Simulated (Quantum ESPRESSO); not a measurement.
# Tuning the work function of Rh(111), part 6 of 8

Aim: how a monolayer of each of several elements shifts the work function of Rh(111).

Quantum ESPRESSO 7.5; plane-wave DFT, PBE, GBRV ultrasoft pseudopotentials.

So far. Step 8 (Projected density of states, C overlayer): The atomic orbitals miss 0.1 % of the occupied states; for empty states the projections can miss much more. Step 9 (Relaxing the ions, N overlayer): The relaxation lowers the energy by 92 meV an atom. On the free atoms the largest force ends at 0.020 eV/Å.

### 10. SCF with pw.x, N overlayer

File N.esm.in:

```
&control
  prefix = 'N.esm'
  outdir = './out'
  pseudo_dir = './pseudo'
  calculation = 'scf'
  tprnfor = .true.
/
&system
  ibrav = 0
  nat = 6
  ntyp = 2
  ecutwfc = 40
  ecutrho = 200
  occupations = 'smearing'
  smearing = 'mv'
  degauss = 0.02
  assume_isolated = 'esm'
  esm_bc = 'bc1'
/
&electrons
  conv_thr = 1e-07
  mixing_beta = 0.4
  electron_maxstep = 120
  mixing_mode = 'local-TF'
/
ATOMIC_SPECIES
  Rh  102.9055  rh_pbe_v1.4.uspp.F.UPF
  N   14.0070  n_pbe_v1.2.uspp.F.UPF
CELL_PARAMETERS angstrom
  2.68700576850888 0.00000000000000 0.00000000000000
  1.34350288425444 2.32701525564402 0.00000000000000
  0.00000000000000 0.00000000000000 27.77572409168231
ATOMIC_POSITIONS crystal
  Rh  0.666666666700 0.666666666700 -0.183608592050
  Rh  0.000000000000 0.000000000000 -0.104621235450
  Rh  0.333333333300 0.333333333300 -0.025633878850
  Rh  0.666666666700 0.666666666700 0.053974381750
  Rh  0.000000000000 0.000000000000 0.139874483750
  N   0.333333333300 0.333333333300 0.183608592050
K_POINTS automatic
  12 12 1 0 0 0
```

Launch:

```
$ OMP_NUM_THREADS=1 mpirun -n 4 pw.x -nk 4 -in N.esm.in > N.esm.out
```

The log of the run:

```text
[banner, memory and clock lines left out]
Program PWSCF v.7.5 starts
[citation notice left out]

[...]
Message from routine setup:
[...]
bravais-lattice index     =            0
     lattice parameter (alat)  =       5.0777  a.u.
     unit-cell volume          =    1172.0060 (a.u.)^3
     number of atoms/cell      =            6
     number of atomic types    =            2
     number of electrons       =        80.00
     number of Kohn-Sham states=           48
     kinetic-energy cutoff     =      40.0000  Ry
     charge density cutoff     =     200.0000  Ry
     scf convergence threshold =      1.0E-07
     mixing beta               =       0.4000
     number of iterations used =            8  local-TF  mixing
     Exchange-correlation= SLA  PW   PBE  PBE
                           (   1   4   3   4   0   0   0)

     Effective Screening Medium Method
     Boundary Conditions: Vacuum-Slab-Vacuum
     total charge in unit cell        =   0.0000
     grid points for fit at edges     =        4

[...]
PseudoPot. # 1 for Rh read from file:
     ./pseudo/rh_pbe_v1.4.uspp.F.UPF
     Pseudo is Ultrasoft + core correction, Zval = 15.0
     Generated by new atomic code, or converted to UPF format
     Using radial grid of  969 points,  7 beta functions with:
                l(1) =   0
                l(2) =   0
                l(3) =   1
                l(4) =   1
                l(5) =   2
                l(6) =   2
                l(7) =   2
     Q(r) pseudized with  8 coefficients,  rinner =    1.200   1.200   1.200
                                                       1.200   1.200

     PseudoPot. # 2 for N  read from file:
     ./pseudo/n_pbe_v1.2.uspp.F.UPF
     Pseudo is Ultrasoft + core correction, Zval =  5.0
     Generated by new atomic code, or converted to UPF format
     Using radial grid of  729 points,  4 beta functions with:
                l(1) =   0
                l(2) =   0
                l(3) =   1
                l(4) =   1
     Q(r) pseudized with  8 coefficients,  rinner =    0.900   0.900   0.900

     atomic species   valence    mass     pseudopotential
     Rh               15.00   102.90550     Rh( 1.00)
     N                 5.00    14.00700     N ( 1.00)

      6 Sym. Ops. (no inversion) found

[...]
number of k points=    19  Marzari-Vanderbilt smearing, width (Ry)=  0.0200
[...]
Dense  grid:    56109 G-vectors     FFT dimensions: (  24,  24, 240)

     Smooth grid:    39961 G-vectors     FFT dimensions: (  24,  24, 216)

     Initial potential from superposition of free atoms

     starting charge      77.4995, renormalised to      80.0000

     negative rho (up, down):  2.926E-01 0.000E+00
     Starting wfcs are   64 randomized atomic wfcs

     per-process dynamical memory:    72.0 Mb

     Self-consistent Calculation

     iteration #  1     ecut=    40.00 Ry     beta= 0.40
     Davidson diagonalization with overlap
     c_bands:  3 eigenvalues not converged
     c_bands:  5 eigenvalues not converged
     c_bands:  4 eigenvalues not converged
     c_bands:  2 eigenvalues not converged
     ethr =  1.00E-02,  avg # of iterations = 12.5

     negative rho (up, down):  3.576E-01 0.000E+00

     total energy              =    -863.36732745 Ry
     estimated scf accuracy    <     717.30365463 Ry

     iteration #  2     ecut=    40.00 Ry     beta= 0.40
[...]
negative rho (up, down):  3.432E-01 0.000E+00

[...]
total energy              =    -872.04469575 Ry
     estimated scf accuracy    <      64.43368905 Ry

     iteration #  3     ecut=    40.00 Ry     beta= 0.40
[...]
negative rho (up, down):  3.341E-01 0.000E+00

[...]
total energy              =    -872.69528740 Ry
     estimated scf accuracy    <      19.35455066 Ry

     iteration #  4     ecut=    40.00 Ry     beta= 0.40
[...]
c_bands:  4 eigenvalues not converged
     c_bands:  1 eigenvalues not converged
[...]
negative rho (up, down):  3.224E-01 0.000E+00

[...]
total energy              =    -875.50205847 Ry
     estimated scf accuracy    <       3.96357846 Ry

     iteration #  5     ecut=    40.00 Ry     beta= 0.40
[...]
negative rho (up, down):  3.232E-01 0.000E+00

[...]
total energy              =    -876.15280892 Ry
     estimated scf accuracy    <       7.86789416 Ry

     iteration #  6     ecut=    40.00 Ry     beta= 0.40
[...]
negative rho (up, down):  3.254E-01 0.000E+00

[...]
total energy              =    -875.08117473 Ry
     estimated scf accuracy    <       7.17358109 Ry

[...]
iteration # 65     ecut=    40.00 Ry     beta= 0.40
[...]
negative rho (up, down):  3.034E-01 0.000E+00

[...]
total energy              =    -875.94183091 Ry
     estimated scf accuracy    <       0.00000081 Ry

     iteration # 66     ecut=    40.00 Ry     beta= 0.40
[...]
negative rho (up, down):  3.034E-01 0.000E+00

[...]
total energy              =    -875.94181260 Ry
     estimated scf accuracy    <       0.00000019 Ry

     iteration # 67     ecut=    40.00 Ry     beta= 0.40
[...]
negative rho (up, down):  3.034E-01 0.000E+00

[...]
total energy              =    -875.94181974 Ry
     estimated scf accuracy    <       0.00000014 Ry

     iteration # 68     ecut=    40.00 Ry     beta= 0.40
[...]
negative rho (up, down):  3.034E-01 0.000E+00

[...]
End of self-consistent calculation

          k = 0.0000 0.0000 0.0000 (  4977 PWs)   bands (ev):

   -53.8330 -53.5098 -53.5098 -53.3420 -53.0114 -52.8057 -52.8057 -52.7466
   -52.7466 -52.6060 -52.5057 -52.5057 -52.4505 -52.3788 -52.3788 -21.8950
   -13.8520 -13.1443 -12.7681 -12.3008 -11.9850 -11.1699 -11.1699  -9.8604
    -9.4777  -9.3304  -9.3304  -9.2069  -9.2069  -9.0873  -8.9906  -8.9906
    -8.7405  -8.7405  -8.2559  -8.2559  -7.5562  -7.3138  -7.3138  -7.0622
    -7.0622  -6.4886  -6.4223  -6.4223  -5.9025  -5.9025  -5.5729  -3.4748

          k = 0.0000 0.0962 0.0000 (  4925 PWs)   bands (ev):

   -53.8262 -53.5512 -53.5194 -53.3307 -53.0145 -52.8390 -52.8163 -52.7880
   -52.7547 -52.6015 -52.5424 -52.5145 -52.4480 -52.4152 -52.3877 -21.8061
   -13.6159 -12.9549 -12.5629 -12.0975 -11.7647 -11.4035 -11.0502  -9.9462
    -9.6053  -9.4927  -9.3963  -9.1539  -9.0937  -9.0746  -9.0435  -8.8498
    -8.8216  -8.5828  -8.3124  -8.2887  -8.1072  -7.4432  -7.4364  -7.0257
    -7.0105  -6.7659  -6.4397  -6.4154  -5.8881  -5.6300  -4.3748  -3.5927

[...]
the Fermi energy is    -6.3245 ev

!    total energy              =    -875.94179459 Ry
     estimated scf accuracy    <       0.00000008 Ry
     smearing contrib. (-TS)   =       0.00071540 Ry
     internal energy E=F+TS    =    -875.94250999 Ry

     The total energy is F=E-TS. E is the sum of the following terms:
     one-electron contribution =   26508.79984948 Ry
     hartree contribution      =  -13261.95477804 Ry
     xc contribution           =    -154.87988047 Ry
     ewald contribution        =  -13967.90770095 Ry

     convergence has been achieved in  68 iterations

     negative rho (up, down):  3.034E-01 0.000E+00

     Forces acting on atoms (cartesian axes, Ry/au):

     atom    1 type  1   force =     0.00000000    0.00000000    0.00360827
     atom    2 type  1   force =    -0.00000000   -0.00000000   -0.00651176
     atom    3 type  1   force =     0.00000000    0.00000000    0.00368118
     atom    4 type  1   force =     0.00000000    0.00000000   -0.00098345
     atom    5 type  1   force =     0.00000000    0.00000000    0.00098531
     atom    6 type  2   force =     0.00000000    0.00000000   -0.00048154

     Total force =     0.008435     Total SCF correction =     0.002851
     SCF correction compared to forces is large: reduce conv_thr to get better values

[...]
```

Wall time 3.5 min (4 MPI ranks of Arm Neoverse V1, shared host); peak memory 0.66 GiB; 14 min of CPU time.

Read from the output:

```
free energy                                                    : -11917.7953 eV
Fermi energy                                                   : -6.324 eV
vacuum line at the lower end of the cell, over the Fermi level : 5.183 eV
vacuum line at the upper end of the cell, over the Fermi level : 7.466 eV
```

The potential energy, planar mean oscillates, so the rows of the table below give means over windows of 2.2 Å about each position, cut where the curve ends. Its maxima inside the range that stand out by 2 % of the span (Å: eV): -4.0: -0.655, -1.9: -0.875, 0.3: -0.630, 2.7: 0.595, 4.6: -9.77. Its minima: -5.1: -18.9, -2.9: -19.2, -0.7: -19.2, 1.5: -19.0, 3.9: -19.9, 5.0: -12.1.

Electrostatic potential energy of an electron; zero at the Fermi level. Table of potential energy, planar mean by z; means over each step:

```
 z (Å)  potential energy, planar mean (eV)
-12.79                                5.18
-10.59                                5.18
 -8.39                                5.15
 -6.19                               -2.67
 -3.99                               -9.85
 -1.79                               -10.0
  0.41                               -9.72
  2.61                               -8.22
  4.81                               -9.90
  7.01                                7.21
  9.21                                7.47
 11.41                                7.47
 13.61                                7.47
```

The covered face stands at 7.47 eV against 5.17 eV when clean.

Inside the slab this potential holds the local part of the pseudopotentials, which can be repulsive at the nuclei; only its value in the vacuum has a meaning of its own.

### 11. Projections on atomic orbitals, N overlayer

File N.pdos.in:

```
&projwfc
  prefix = 'N.esm'
  outdir = './out'
  filpdos = 'N.pdos'
  Emin = -14.325
  Emax = -2.324
  DeltaE = 0.1
  ngauss = 0
  degauss = 0.01
/
```

Launch:

```
$ OMP_NUM_THREADS=1 mpirun -n 4 projwfc.x -in N.pdos.in > N.pdos.out
```

The log of the run:

```text
[banner, memory and clock lines left out]
Program PROJWFC v.7.5 starts

          URL

     ./out/N.esm.save/

     IMPORTANT: XC functional enforced from input :
     Exchange-correlation= PBE
                           (   1   4   3   4   0   0   0)
     Any further DFT definition will be discarded
     Please, verify this is what you really want

     negative rho (up, down):  3.034E-01 0.000E+00

     Gaussian broadening (read from input): ngauss,degauss=   0    0.010000

     Calling projwave ....
     one sub-group per band group will be used

     linear algebra parallelized on   4 procs

  Problem Sizes
  natomwfc =           64
  nx       =           32
  nbnd     =           48
  nkstot   =           19
  npwx     =         1329
  nkb      =          123

     Atomic states used for projection
     (read from pseudopotential files):

     state #   1: atom   1 (Rh ), wfc  1 (l=1 m= 1)
     state #   2: atom   1 (Rh ), wfc  1 (l=1 m= 2)
     state #   3: atom   1 (Rh ), wfc  1 (l=1 m= 3)
     state #   4: atom   1 (Rh ), wfc  2 (l=2 m= 1)
     state #   5: atom   1 (Rh ), wfc  2 (l=2 m= 2)
     state #   6: atom   1 (Rh ), wfc  2 (l=2 m= 3)
     state #   7: atom   1 (Rh ), wfc  2 (l=2 m= 4)
     state #   8: atom   1 (Rh ), wfc  2 (l=2 m= 5)
     state #   9: atom   1 (Rh ), wfc  3 (l=0 m= 1)
     state #  10: atom   1 (Rh ), wfc  4 (l=1 m= 1)
     state #  11: atom   1 (Rh ), wfc  4 (l=1 m= 2)
     state #  12: atom   1 (Rh ), wfc  4 (l=1 m= 3)
     state #  13: atom   2 (Rh ), wfc  1 (l=1 m= 1)
     state #  14: atom   2 (Rh ), wfc  1 (l=1 m= 2)
     state #  15: atom   2 (Rh ), wfc  1 (l=1 m= 3)
     state #  16: atom   2 (Rh ), wfc  2 (l=2 m= 1)
     state #  17: atom   2 (Rh ), wfc  2 (l=2 m= 2)
     state #  18: atom   2 (Rh ), wfc  2 (l=2 m= 3)
     state #  19: atom   2 (Rh ), wfc  2 (l=2 m= 4)
     state #  20: atom   2 (Rh ), wfc  2 (l=2 m= 5)
     state #  21: atom   2 (Rh ), wfc  3 (l=0 m= 1)
     state #  22: atom   2 (Rh ), wfc  4 (l=1 m= 1)
     state #  23: atom   2 (Rh ), wfc  4 (l=1 m= 2)
     state #  24: atom   2 (Rh ), wfc  4 (l=1 m= 3)
     state #  25: atom   3 (Rh ), wfc  1 (l=1 m= 1)
     state #  26: atom   3 (Rh ), wfc  1 (l=1 m= 2)
     state #  27: atom   3 (Rh ), wfc  1 (l=1 m= 3)
     state #  28: atom   3 (Rh ), wfc  2 (l=2 m= 1)
     state #  29: atom   3 (Rh ), wfc  2 (l=2 m= 2)
     state #  30: atom   3 (Rh ), wfc  2 (l=2 m= 3)
     state #  31: atom   3 (Rh ), wfc  2 (l=2 m= 4)
     state #  32: atom   3 (Rh ), wfc  2 (l=2 m= 5)
     state #  33: atom   3 (Rh ), wfc  3 (l=0 m= 1)
     state #  34: atom   3 (Rh ), wfc  4 (l=1 m= 1)
     state #  35: atom   3 (Rh ), wfc  4 (l=1 m= 2)
     state #  36: atom   3 (Rh ), wfc  4 (l=1 m= 3)
     state #  37: atom   4 (Rh ), wfc  1 (l=1 m= 1)
     state #  38: atom   4 (Rh ), wfc  1 (l=1 m= 2)
     state #  39: atom   4 (Rh ), wfc  1 (l=1 m= 3)
     state #  40: atom   4 (Rh ), wfc  2 (l=2 m= 1)
     state #  41: atom   4 (Rh ), wfc  2 (l=2 m= 2)
     state #  42: atom   4 (Rh ), wfc  2 (l=2 m= 3)
     state #  43: atom   4 (Rh ), wfc  2 (l=2 m= 4)
     state #  44: atom   4 (Rh ), wfc  2 (l=2 m= 5)
     state #  45: atom   4 (Rh ), wfc  3 (l=0 m= 1)
     state #  46: atom   4 (Rh ), wfc  4 (l=1 m= 1)
     state #  47: atom   4 (Rh ), wfc  4 (l=1 m= 2)
     state #  48: atom   4 (Rh ), wfc  4 (l=1 m= 3)
     state #  49: atom   5 (Rh ), wfc  1 (l=1 m= 1)
     state #  50: atom   5 (Rh ), wfc  1 (l=1 m= 2)
     state #  51: atom   5 (Rh ), wfc  1 (l=1 m= 3)
     state #  52: atom   5 (Rh ), wfc  2 (l=2 m= 1)
     state #  53: atom   5 (Rh ), wfc  2 (l=2 m= 2)
     state #  54: atom   5 (Rh ), wfc  2 (l=2 m= 3)
     state #  55: atom   5 (Rh ), wfc  2 (l=2 m= 4)
     state #  56: atom   5 (Rh ), wfc  2 (l=2 m= 5)
     state #  57: atom   5 (Rh ), wfc  3 (l=0 m= 1)
     state #  58: atom   5 (Rh ), wfc  4 (l=1 m= 1)
     state #  59: atom   5 (Rh ), wfc  4 (l=1 m= 2)
     state #  60: atom   5 (Rh ), wfc  4 (l=1 m= 3)
     state #  61: atom   6 (N  ), wfc  1 (l=0 m= 1)
     state #  62: atom   6 (N  ), wfc  2 (l=1 m= 1)
     state #  63: atom   6 (N  ), wfc  2 (l=1 m= 2)
     state #  64: atom   6 (N  ), wfc  2 (l=1 m= 3)

[... projections of each state ...]
Lowdin Charges:

     Atom #   1: total charge =  14.9765, s =  0.3381,
     Atom #   1: total charge =  14.9765, p =  6.7832, pz=  2.1837, px=  2.2998, py=  2.2998,
     Atom #   1: total charge =  14.9765, d =  7.8552, dz2=  1.5482, dxz=  1.6504, dyz=  1.6504, dx2-y2=  1.5031, dxy=  1.5031,
     Atom #   2: total charge =  14.9947, s =  0.2856,
     Atom #   2: total charge =  14.9947, p =  6.9353, pz=  2.3181, px=  2.3086, py=  2.3086,
     Atom #   2: total charge =  14.9947, d =  7.7738, dz2=  1.5266, dxz=  1.5681, dyz=  1.5681, dx2-y2=  1.5555, dxy=  1.5555,
     Atom #   3: total charge =  14.9832, s =  0.2824,
     Atom #   3: total charge =  14.9832, p =  6.9190, pz=  2.3125, px=  2.3032, py=  2.3032,
     Atom #   3: total charge =  14.9832, d =  7.7818, dz2=  1.4745, dxz=  1.5969, dyz=  1.5969, dx2-y2=  1.5568, dxy=  1.5568,
     Atom #   4: total charge =  15.0400, s =  0.2932,
     Atom #   4: total charge =  15.0400, p =  6.9215, pz=  2.2990, px=  2.3112, py=  2.3112,
     Atom #   4: total charge =  15.0400, d =  7.8253, dz2=  1.5569, dxz=  1.6189, dyz=  1.6189, dx2-y2=  1.5153, dxy=  1.5153,
     Atom #   5: total charge =  14.8977, s =  0.2784,
     Atom #   5: total charge =  14.8977, p =  6.9996, pz=  2.3487, px=  2.3255, py=  2.3255,
     Atom #   5: total charge =  14.8977, d =  7.6197, dz2=  1.5614, dxz=  1.4642, dyz=  1.4642, dx2-y2=  1.5649, dxy=  1.5649,
     Atom #   6: total charge =   5.0102, s =  1.5667,
     Atom #   6: total charge =   5.0102, p =  3.4435, pz=  1.3061, px=  1.0687, py=  1.0687,
     Atom #   6: total charge =   5.0102, d =  0.0000, dz2=  0.0000, dxz=  0.0000, dyz=  0.0000, dx2-y2=  0.0000, dxy=  0.0000,
     Spilling Parameter:   0.0012

Note: The following floating-point exceptions are signalling: IEEE_DIVIDE_BY_ZERO IEEE_UNDERFLOW_FLAG
Note: The following floating-point exceptions are signalling: IEEE_DIVIDE_BY_ZERO IEEE_UNDERFLOW_FLAG
Note: The following floating-point exceptions are signalling: IEEE_DIVIDE_BY_ZERO IEEE_UNDERFLOW_FLAG
Note: The following floating-point exceptions are signalling: IEEE_DIVIDE_BY_ZERO IEEE_UNDERFLOW_FLAG
```

The job ended after 1.6 s (4 MPI ranks; peak memory 0.1 GiB; 6.3 s of CPU time).

Projected DOS an atom over height of the atomic layer and energy from the Fermi level. Columns are the atomic layers from the bottom up.

Ten even steps from '0' (0.00 states/eV) to '9' (2.31 states/eV), each cell a mean:
```
111321
443310
898541
855643
765743
855621
756632
755662
956662
899831
667731
556641
455541
565584
686583
388672
156320
011021
000063
000031
000000
000000
```
Columns: height of the atomic layer (Å) from -5.10 to 5.10 (not evenly spaced); rows upwards: energy from the Fermi level (eV) from -8.00 to 1.40.

The atomic orbitals miss 0.1 % of the occupied states; for empty states the projections can miss much more.

(Part 6 of 8 ends here.)

[Logs are printed without paths, hosts, clocks, repeated set-up lines and the standing remarks that a program may print on its own settings, such as how far it seeks lower states.]

[Hosts, paths, dates, database ids (printed as entryN), source tags and the programs' standing remarks are cut or masked in the printed files.]

[Maps of the electrostatic potential energy from the unnamed code leave out the sawtooth potential of an applied field or a dipole correction, so their vacuum need not be flat; planar profiles and work functions include it.]
